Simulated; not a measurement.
# InAs wire along [110], 8 atoms a period, H-terminated: bands under strain, part 2 of 3

Wanted: the relaxed geometry and the bands of the InAs wire along [110], 8 atoms a period, H-terminated.

DFT PBE, plane waves, PAW; relaxation of a wire's period (the session's first sound run).

So far. Step 2 (The relaxed wire): The cell's length comes to 4.486 Å with spin left out.

## (3) The perfect wire

This step: DFT PBE, plane waves, PAW; bands of a perfect wire.

At the relaxed period the bands are computed along the axis; those that cross an energy going forward count the channels that a perfect wire would open there.

input.yaml reads:

```yaml
crystal:
  lattice:
    - [16.46, 0.0, 0.0]
    - [0.0, 14.084, 0.0]
    - [0.0, 0.0, 4.4858407023]
  atoms:
    - { symbol: As, position: [0.363491231, 0.5, 0.0] }
    - { symbol: H, position: [0.405331208, 0.768418914, 0.0] }
    - { symbol: In, position: [0.449338452, 0.656235168, 0.0] }
    - { symbol: In, position: [0.449338452, 0.343764832, 0.0] }
    - { symbol: As, position: [0.731016175, 0.5, 0.0] }
    - { symbol: H, position: [0.792065335, 0.580875816, 0.0] }
    - { symbol: H, position: [0.792065335, 0.419124184, 0.0] }
    - { symbol: H, position: [0.220773597, 0.610808412, 0.5] }
    - { symbol: H, position: [0.220773597, 0.389191588, 0.5] }
    - { symbol: In, position: [0.267403859, 0.5, 0.5] }
    - { symbol: As, position: [0.544347054, 0.649308402, 0.5] }
    - { symbol: As, position: [0.544347054, 0.350691598, 0.5] }
    - { symbol: H, position: [0.604375216, 0.732008248, 0.5] }
    - { symbol: H, position: [0.604375216, 0.267991752, 0.5] }
    - { symbol: In, position: [0.637934026, 0.5, 0.5] }
    - { symbol: H, position: [0.405331208, 0.231581086, 0.0] }
kpoints:
  mp_grid: { grid: [1, 1, 18] }
  band_path: { path: ["Γ", Z], npoints: 90 }
scf:
  occupations: { method: fermi_dirac, width: 0.05 }
hamiltonian:
  xc: pbe
output:
  dos: { e_range: [-5, 4] }
  write_potential: true
  write_density: true
  volumetric_format: npy
```

Run with:

```bash
$ dft run input.yaml --threads 4 --pin off --max-ram 16384MiB --backend cpu --events-out ev --progress --plain --runs-dir out
```

Numbers of over 12 decimals in the logs are rounded to 6 here.

The program printed:

```text
[...]
Crystal: 16 atoms, lattice volume = 1039.919 Å³
Basis set: ecut = 420 eV, 20371 PW (Γ)
Bands: 76, of which v1, the nominal top of the filled ones, is band 60 counted from 1 (59 counted from 0)
Symmetry: 4 space group operations
[...]
k-points: 10 of 18
[...]
SCF iter   1: F=—  HF=-41941.184591 eV  |F-HF|=—  |Δ(HF+E_count)|=         —  Δρ=1.89e-3  dr2=2.66e-1  ethr=1.77e-3  ⟨swp⟩=7.6  Hψ=3476  notcnv=0  defer=22
[...]
SCF iter   8: F=-41941.112600 eV  HF=-41941.112600 eV  |F-HF|=1.06e-7  |Δ(HF+E_count)|=   1.26e-6  Δρ=2.35e-6  dr2=6.63e-8  ethr=8.33e-11  ⟨swp⟩=13.8  Hψ=3470  notcnv=0
SCF 1 converged in 8 iterations: F = -41941.112600 eV  dr2 = 6.63e-8
[...]
NSCF: frozen V_eff on 91 k-points
WARN: The output density's exchange-correlation potential varies sharply where the density is thin. Do not read a vacuum level from v_tot or v_xc, or from such a field of the output density. On a cell that repeats whose density bears no net charge and no dipole along the vacuum's axis use v_es (v_loc + v_h of the components); under efield.dipole_correction with no amplitude use v_es + v_field, which holds any externa [...]
SCF converged after 8 iterations
Free energy (F): -41941.112600 eV
[...]
Internal energy: -41941.112600 eV  (E = F + TS)
E sigma→0 (E₀):  -41941.112600 eV
Entropy (-TS):   -0.000001 eV (-0.000 meV/atom)
Fermi energy:    -1.581756 eV
[...]
--- Band table (eV; the first three rows and the last of 10) ---
  k-point 0: bands = [... 56 lower, -3.1508, -3.0434, -2.9045, -2.2293, -0.9512, -0.1918, -0.0592, 0.4182, ... 12 higher]
  k-point 1: bands = [... 56 lower, -3.2074, -3.0539, -2.8903, -2.2893, -0.8358, -0.0781, 0.0477, 0.5357, ... 12 higher]
  k-point 2: bands = [... 56 lower, -3.3050, -3.0765, -2.9477, -2.3981, -0.5505, 0.1909, 0.3121, 0.8279, ... 12 higher]
  k-point 9: bands = [... 56 lower, -3.6344, -3.4674, -3.2503, -3.2329, 0.1781, 0.4177, 0.8766, 0.9208, ... 12 higher]
```

Wall time 2.5 min (4 threads of Arm Neoverse V1, shared host); peak memory 4.2 GiB; 9.8 min of CPU time.

Numbers from this step:

- band gap: 1.278 eV

Electronic bands along the path, in eV, zero at the Fermi level; v1 is the highest filled band, c1 the lowest empty one:

```
  point     v4     v3     v2     v1    c1    c2    c3    c4
      Γ  -1.57  -1.46  -1.32  -0.65  0.63  1.39  1.52  2.00
halfway  -1.90  -1.69  -1.60  -1.06  1.67  2.19  2.31  2.41
      Z  -2.05  -1.89  -1.67  -1.65  1.76  2.00  2.46  2.50
```

The gap is 1.28 eV, with spin left out.

On this path the gap is direct, 1.28 eV, with the valence top at Γ and the conduction bottom at Γ.

## (4) At a strained period, period over the relaxed period 0.96, k-mesh 1×1×14

This step: DFT PBE, plane waves, PAW; relaxation at a fixed period.

The period is set to 0.96 times the relaxed one and the atoms relax within it: strain changes bond lengths and angles, which shifts the bands against each other. Against the first PBE run of this kind, the mesh along the wire has 14 points against 18.

The cell differs from the one that the last finished run ended in (c 4.486 → 4.306 Å).

Edit input.yaml of step 3 so:

```diff
@@ -4,3 +4,3 @@
     - [0.0, 14.084, 0.0]
-    - [0.0, 0.0, 4.4858407023]
+    - [0.0, 0.0, 4.3064070742]
   atoms:
@@ -23,3 +23,3 @@
 kpoints:
-  mp_grid: { grid: [1, 1, 18] }
+  mp_grid: { grid: [1, 1, 14] }
   band_path: { path: ["Γ", Z], npoints: 90 }
@@ -29,6 +29,6 @@
   xc: pbe
+relax:
+  max_steps: 40
+  f_tol: 0.02
 output:
-  dos: { e_range: [-5, 4] }
-  write_potential: true
-  write_density: true
-  volumetric_format: npy
+  stress: true
```

The program printed:

```text
Warning: output.stress: scf.convergence.dr2_threshold = 1e-7 eV (the SCF's general default) is looser than the 1.6e-9 eV advised for a printed stress (1e-10 eV for each atom of the cell: 16). What an SCF threshold leaves in a stress goes as its square root, and in the free energy as the threshold itself, and one threshold admits the most on a small cell: [figures from the program's tests cut] Every solve of this run  [...]
[...]
Crystal: 16 atoms, lattice volume = 998.323 Å³
Basis set: ecut = 420 eV, 19483 PW (Γ), exchange–correlation on 240×192×60 points (8 copies of the dense FFT grid, shifted against one another)
Bands: 76, of which v1, the nominal top of the filled ones, is band 60 counted from 1 (59 counted from 0)
Symmetry: 4 space group operations
[...]
k-points: 8 of 14
[...]
SCF iter   1: F=—  HF=-41941.081355 eV  |F-HF|=—  |Δ(HF+E_count)|=         —  Δρ=2.00e-3  dr2=3.38e-1  ethr=1.77e-3  ⟨swp⟩=7.8  Hψ=2812  notcnv=0  defer=13
[...]
SCF iter   6: F=-41940.984923 eV  HF=-41940.984925 eV  |F-HF|=1.77e-6  |Δ(HF+E_count)|=   3.90e-5  Δρ=1.97e-5  dr2=7.81e-6  ethr=8.33e-9  ⟨swp⟩=5.0  Hψ=1952  notcnv=0
SCF 1 converged in 6 iterations: F = -41940.984923 eV  dr2 = 7.81e-6
[...]
relax step   1: F+E_penalty+E_count = -41940.98492336 eV  Δ(F+E_penalty+E_count) = +0.000e0 eV  max|allowed force component| = 3.982e-1 eV/Å  Δτ_max = 0.0000 Å  (6 SCF iters, dr2 threshold 1.00e-5 eV, accepted)
[...]
SCF iter   7: F=-41940.999411 eV  HF=-41940.999411 eV  |F-HF|=3.43e-7  |Δ(HF+E_count)|=   2.25e-6  Δρ=9.05e-6  dr2=9.90e-7  ethr=8.26e-9  ⟨swp⟩=3.0  Hψ=1912  notcnv=0
SCF 2 converged in 7 iterations: F = -41940.999411 eV  dr2 = 9.90e-7
relax step   2: F+E_penalty+E_count = -41940.99941106 eV  Δ(F+E_penalty+E_count) = -1.449e-2 eV  max|allowed force component| = 2.798e-1 eV/Å  Δτ_max = 0.1939 Å  (7 SCF iters, dr2 threshold 9.91e-6 eV, accepted)
SCF iter   1: F=—  HF=-41941.055328 eV  |F-HF|=—  |Δ(HF+E_count)|=         —  Δρ=3.44e-3  dr2=9.08e-2  ethr=7.53e-4  ⟨swp⟩=4.1  Hψ=1440  notcnv=0  defer=74
[...]
SCF iter   7: F=-41941.038358 eV  HF=-41941.038358 eV  |F-HF|=5.33e-8  |Δ(HF+E_count)|=   7.93e-7  Δρ=3.70e-6  dr2=1.52e-7  ethr=4.08e-9  ⟨swp⟩=4.0  Hψ=1725  notcnv=0
SCF 3 converged in 7 iterations: F = -41941.038358 eV  dr2 = 1.52e-7
relax step   3: F+E_penalty+E_count = -41941.03835829 eV  Δ(F+E_penalty+E_count) = -3.895e-2 eV  max|allowed force component| = 6.507e-2 eV/Å  Δτ_max = 0.0907 Å  (7 SCF iters, dr2 threshold 4.89e-6 eV, accepted)
SCF iter   1: F=—  HF=-41941.039436 eV  |F-HF|=—  |Δ(HF+E_count)|=         —  Δρ=3.82e-4  dr2=1.16e-3  ethr=9.66e-6  ⟨swp⟩=3.2  Hψ=1168  notcnv=0  defer=79
[...]
SCF iter   6: F=-41941.039210 eV  HF=-41941.039210 eV  |F-HF|=3.02e-8  |Δ(HF+E_count)|=   4.98e-8  Δρ=1.26e-6  dr2=4.02e-8  ethr=8.33e-11  ⟨swp⟩=4.2  Hψ=1834  notcnv=0
SCF 4 converged in 6 iterations: F = -41941.039210 eV  dr2 = 4.02e-8
relax step   4: F+E_penalty+E_count = -41941.03920967 eV  Δ(F+E_penalty+E_count) = -8.514e-4 eV  max|allowed force component| = 1.086e-2 eV/Å  Δτ_max = 0.0099 Å  (6 SCF iters, accepted)
[...]
the band table was solved once a step of the walk had ended and its energy, with any forces and stress, was formed, with the checks that follow a solve (3369 applications of the Hamiltonian). They found nothing against the state; the energy, forces and stress were not computed again (output.eigenvalues in the input reference)
[...]
SCF converged after 6 iterations
Free energy (F): -41941.039210 eV
[...]
Internal energy: -41941.039208 eV  (E = F + TS)
E sigma→0 (E₀):  -41941.039209 eV
Entropy (-TS):   -0.000001 eV (-0.000 meV/atom)
Fermi energy:    -1.240933 eV
[...]
--- Forces (eV/Å), atoms counted from 1 ---
  atom   1  As    -0.00196081     0.00000000     0.00000000
  atom   2  H      0.00249834    -0.00453104     0.00000000
  atom   3  In    -0.00469415    -0.01086067     0.00000000
  atom   4  In    -0.00469415     0.01086067     0.00000000
  atom   5  As     0.00464218     0.00000000     0.00000000
  atom   6  H     -0.00208735     0.00069576     0.00000000
  atom   7  H     -0.00208735    -0.00069576     0.00000000
  atom   8  H     -0.00028095     0.00035914     0.00000000
  atom   9  H     -0.00028095    -0.00035914     0.00000000
  atom  10  In    -0.00513505     0.00000000     0.00000000
  atom  11  As     0.00662536     0.00460323     0.00000000
  atom  12  As     0.00662536    -0.00460323     0.00000000
  atom  13  H     -0.00190058     0.00084505     0.00000000
  atom  14  H     -0.00190058    -0.00084505     0.00000000
  atom  15  In     0.00211680     0.00000000     0.00000000
  atom  16  H      0.00249834     0.00453104     0.00000000
  max |Σ_I F_I| component: 1.55e-5 eV/Å
--- Stress (GPa, compression-positive) ---
       -0.025853       0.000000       0.000000
        0.000000       0.000352       0.000000
        0.000000       0.000000       0.578086
  P = ⅓ Tr σ = 0.1842 GPa (1.842 kbar)
--- Band table (eV; the first three rows and the last of 8) ---
  k-point 0: bands = [... 56 lower, -2.8634, -2.7899, -2.6806, -1.8372, -0.6456, 0.0900, 0.2573, 0.7678, ... 12 higher]
  k-point 1: bands = [... 56 lower, -3.0535, -2.8084, -2.7036, -2.0100, -0.4537, 0.2468, 0.4358, 0.9405, ... 12 higher]
  k-point 2: bands = [... 56 lower, -3.2361, -2.9349, -2.7932, -2.2974, -0.0915, 0.5032, 0.7644, 1.1290, ... 12 higher]
  k-point 7: bands = [... 56 lower, -3.4098, -3.3114, -3.2070, -3.1692, 0.1591, 0.3637, 0.8930, 0.9676, ... 12 higher]
--- Relaxed structure (4 steps of the walk, 4 accepted, 0 SCFs on fresh bases) ---
  F+E_penalty+E_count = -41941.03920967 eV   max|allowed force component| = 1.086e-2 eV/Å
  atoms:
    - { symbol: As, position: [0.362470, 0.5, 0.0] }
    - { symbol: H, position: [0.402109, 0.768025, 0.0] }
    - { symbol: In, position: [0.447343, 0.656636, 0.0] }
    - { symbol: In, position: [0.447343, 0.343364, 0.0] }
    - { symbol: As, position: [0.737897, 0.5, 0.0] }
    - { symbol: H, position: [0.798393, 0.581336, 0.0] }
    - { symbol: H, position: [0.798393, 0.418664, 0.0] }
    - { symbol: H, position: [0.214446, 0.610303, 0.500000] }
    - { symbol: H, position: [0.214446, 0.389697, 0.500000] }
    - { symbol: In, position: [0.262018, 0.5, 0.500000] }
    - { symbol: As, position: [0.546861, 0.648967, 0.500000] }
    - { symbol: As, position: [0.546861, 0.351033, 0.500000] }
    - { symbol: H, position: [0.605617, 0.732783, 0.500000] }
    - { symbol: H, position: [0.605617, 0.267217, 0.500000] }
    - { symbol: In, position: [0.640386, 0.5, 0.500000] }
    - { symbol: H, position: [0.402109, 0.231975, 0.0] }
```

The job ended after 2.9 min (4 threads; peak memory 4.1 GiB; 11 min of CPU time).

The steps of the relaxation:

```
step  energy less that of the first step (eV)  largest force component (eV/Å)
   1                                   0.0000                          0.3982
   2                                  -0.0145                          0.2798
   3                                  -0.0534                          0.0651
   4                                  -0.0543                          0.0109
```

Forces are held to the 4 operations that the run works with; a distortion that breaks them can't arise in this run.

The atoms that moved most (Å):

```
atom      dx      dy     dz  length
 As5   0.113   0.000  0.000   0.113
  H8  -0.104  -0.007  0.000   0.104
  H9  -0.104   0.007  0.000   0.104
  H6   0.104   0.006  0.000   0.104
  H7   0.104  -0.006  0.000   0.104
In10  -0.089   0.000  0.000   0.089
  H2  -0.053  -0.006  0.000   0.053
 H16  -0.053   0.006  0.000   0.053
```

The relaxed structure:

```xyz
16
Lattice="16.4600 0.0000 0.0000 0.0000 14.0840 0.0000 0.0000 0.0000 4.3064" Properties=species:S:1:pos:R:3
As    5.9663    7.0420    0.0000
H     6.6187   10.8169    0.0000
In    7.3633    9.2481    0.0000
In    7.3633    4.8359    0.0000
As   12.1458    7.0420    0.0000
H    13.1415    8.1875    0.0000
H    13.1415    5.8965    0.0000
H     3.5298    8.5955    2.1532
H     3.5298    5.4885    2.1532
In    4.3128    7.0420    2.1532
As    9.0013    9.1401    2.1532
As    9.0013    4.9439    2.1532
H     9.9685   10.3205    2.1532
H     9.9685    3.7635    2.1532
In   10.5407    7.0420    2.1532
H     6.6187    3.2671    0.0000
```

Numbers from this step:

| Item | Value |
| --- | --- |
| band gap | 1.192 eV |

The electronic bands at the labelled points (eV, zero at the Fermi level; v1 is the highest filled band, c1 the lowest empty one):

```
  point     v4     v3     v2     v1    c1    c2    c3    c4
      Γ  -1.62  -1.55  -1.44  -0.60  0.60  1.33  1.50  2.01
halfway  -2.18  -1.89  -1.78  -1.32  1.44  1.88  2.03  2.21
      Z  -2.17  -2.07  -1.97  -1.93  1.40  1.60  2.13  2.21
```

The gap is 1.19 eV, against 1.28 eV under PBE at the relaxed period.

## (5) At a strained period, period over the relaxed period 0.98, k-mesh 1×1×14

The period is set to 0.98 times the relaxed one and the atoms relax within it: strain changes bond lengths and angles, which shifts the bands against each other. Against the first PBE run of this kind, the mesh along the wire has 14 points against 18.

The cell differs from the one that the last finished run ended in (c 4.306 → 4.396 Å).

Edit input.yaml of step 4 so:

```diff
@@ -4,3 +4,3 @@
     - [0.0, 14.084, 0.0]
-    - [0.0, 0.0, 4.3064070742]
+    - [0.0, 0.0, 4.3961238883]
   atoms:
```

The program printed:

```text
[...]
Crystal: 16 atoms, lattice volume = 1019.121 Å³
Basis set: ecut = 420 eV, 19963 PW (Γ), exchange–correlation on 240×192×60 points (8 copies of the dense FFT grid, shifted against one another)
Bands: 76, of which v1, the nominal top of the filled ones, is band 60 counted from 1 (59 counted from 0)
Symmetry: 4 space group operations
[...]
- { symbol: H, position: [0.217703, 0.610575, 0.5] }
    - { symbol: H, position: [0.217703, 0.389425, 0.5] }
    - { symbol: In, position: [0.264761, 0.500000, 0.5] }
    - { symbol: As, position: [0.545641, 0.649218, 0.5] }
    - { symbol: As, position: [0.545641, 0.350782, 0.5] }
    - { symbol: H, position: [0.605062, 0.732452, 0.5] }
    - { symbol: H, position: [0.605062, 0.267548, 0.5] }
    - { symbol: In, position: [0.639127, 0.500000, 0.5] }
    - { symbol: H, position: [0.403801, 0.231976, 0] }
[key lines of the parts left out:]
SCF converged after 7 iterations
Free energy (F): -41941.094054 eV
Fermi energy:    -1.419052 eV
P = ⅓ Tr σ = 0.0980 GPa (0.980 kbar)
```

Run time: 2.8 min. Hardware: 4 threads; peak memory 4.2 GiB; 11 min of CPU time.

Relaxation path:

```
step  energy less that of the first step (eV)  largest force component (eV/Å)
   1                                   0.0000                          0.1789
   2                                   0.0012                          0.1662
   3                                  -0.0131                          0.0160
```

Relaxation step 2 was tried and not accepted.

Forces are held to the 4 operations that the run works with; a distortion that breaks them can't arise in this run.

The atoms that moved most (Å):

```
atom      dx      dy     dz  length
 As5   0.053   0.000  0.000   0.053
  H8  -0.051  -0.003  0.000   0.051
  H9  -0.051   0.003  0.000   0.051
  H7   0.047  -0.004  0.000   0.048
  H6   0.047   0.004  0.000   0.048
In10  -0.044   0.000  0.000   0.044
  H2  -0.025  -0.006  0.000   0.026
 H16  -0.025   0.006  0.000   0.026
```

Final coordinates:

```cif
data_structure
_symmetry_space_group_name_H-M 'P 1'
_symmetry_Int_Tables_number 1
_cell_length_a 16.4600
_cell_length_b 14.0840
_cell_length_c 4.3961
_cell_angle_alpha 90.000
_cell_angle_beta 90.000
_cell_angle_gamma 90.000
_cell_volume 1019.12
loop_
_atom_site_label
_atom_site_type_symbol
_atom_site_fract_x
_atom_site_fract_y
_atom_site_fract_z
_atom_site_occupancy
As1 As 0.36290 0.50000 0.00000 1
H2 H 0.40380 0.76802 0.00000 1
In3 In 0.44850 0.65632 0.00000 1
In4 In 0.44850 0.34368 0.00000 1
As5 As 0.73422 0.50000 0.00000 1
H6 H 0.79494 0.58120 0.00000 1
H7 H 0.79494 0.41880 0.00000 1
H8 H 0.21770 0.61058 0.50000 1
H9 H 0.21770 0.38942 0.50000 1
In10 In 0.26476 0.50000 0.50000 1
As11 As 0.54564 0.64922 0.50000 1
As12 As 0.54564 0.35078 0.50000 1
H13 H 0.60506 0.73245 0.50000 1
H14 H 0.60506 0.26755 0.50000 1
In15 In 0.63913 0.50000 0.50000 1
H16 H 0.40380 0.23198 0.00000 1
```

The gap is 1.25 eV, against 1.28 eV under PBE at the relaxed period.

## (6) At a strained period, period over the relaxed period 1.02, k-mesh 1×1×14

The period is set to 1.02 times the relaxed one and the atoms relax within it: strain changes bond lengths and angles, which shifts the bands against each other. Against the first PBE run of this kind, the mesh along the wire has 14 points against 18.

The cell differs from the one that the last finished run ended in (c 4.396 → 4.576 Å).

Edit input.yaml of step 5 so:

```diff
@@ -4,3 +4,3 @@
     - [0.0, 14.084, 0.0]
-    - [0.0, 0.0, 4.3961238883]
+    - [0.0, 0.0, 4.5755575164]
   atoms:
```

The program printed:

```text
[...]
Crystal: 16 atoms, lattice volume = 1060.718 Å³
Basis set: ecut = 420 eV, 20791 PW (Γ), exchange–correlation on 240×192×64 points (8 copies of the dense FFT grid, shifted against one another)
Bands: 76, of which v1, the nominal top of the filled ones, is band 60 counted from 1 (59 counted from 0)
Symmetry: 4 space group operations
[...]
- { symbol: H, position: [0.223825, 0.388944, 0.5] }
    - { symbol: In, position: [0.270012, 0.5, 0.5] }
    - { symbol: As, position: [0.543023, 0.649161, 0.5] }
    - { symbol: As, position: [0.543023, 0.350839, 0.5] }
    - { symbol: H, position: [0.603042, 0.731879, 0.5] }
    - { symbol: H, position: [0.603042, 0.268121, 0.5] }
    - { symbol: In, position: [0.637251, 0.5, 0.5] }
    - { symbol: H, position: [0.407056, 0.231387, -3.444032873518565e-19] }
[key lines of the parts left out:]
SCF converged after 8 iterations
Free energy (F): -41941.098402 eV
Fermi energy:    -1.738278 eV
P = ⅓ Tr σ = -0.0737 GPa (-0.737 kbar)
```

The job ended after 2.8 min (4 threads; peak memory 4.4 GiB).

Relaxation path:

```
step  energy less that of the first step (eV)  largest force component (eV/Å)
   1                                   0.0000                          0.1798
   2                                   0.0134                          0.2169
   3                                  -0.0097                          0.0120
```

Relaxation step 2 was tried and not accepted.

Forces are held to the 4 operations that the run works with; a distortion that breaks them can't arise in this run.

The atoms that moved most (Å):

```
atom      dx      dy     dz  length
  H9   0.050  -0.003  0.000   0.050
  H8   0.050   0.003  0.000   0.050
 As5  -0.050   0.000  0.000   0.050
  H7  -0.045   0.003  0.000   0.045
  H6  -0.045  -0.003  0.000   0.045
In10   0.043   0.000  0.000   0.043
  H2   0.028   0.003  0.000   0.029
 H16   0.028  -0.003  0.000   0.029
```

The relaxed structure:

```xyz
16
Lattice="16.4600 0.0000 0.0000 0.0000 14.0840 0.0000 0.0000 0.0000 4.5756" Properties=species:S:1:pos:R:3
As    5.9894    7.0420    0.0000
H     6.7001   10.8251    0.0000
In    7.4121    9.2386    0.0000
In    7.4121    4.8454    0.0000
As   11.9823    7.0420    0.0000
H    12.9926    8.1781    0.0000
H    12.9926    5.9059    0.0000
H     3.6842    8.6061    2.2878
H     3.6842    5.4779    2.2878
In    4.4444    7.0420    2.2878
As    8.9382    9.1428    2.2878
As    8.9382    4.9412    2.2878
H     9.9261   10.3078    2.2878
H     9.9261    3.7762    2.2878
In   10.4892    7.0420    2.2878
H     6.7001    3.2589    0.0000
```

The gap is 1.29 eV, against 1.28 eV under PBE at the relaxed period.

(Part 2 of 3 ends here.)

[Logs are printed without paths, hosts, clocks, repeated set-up lines and the standing remarks that a program may print on its own settings, such as how far it seeks lower states.]

[Hosts, paths, dates, database ids (printed as entryN), source tags and the programs' standing remarks are cut or masked in the printed files.]
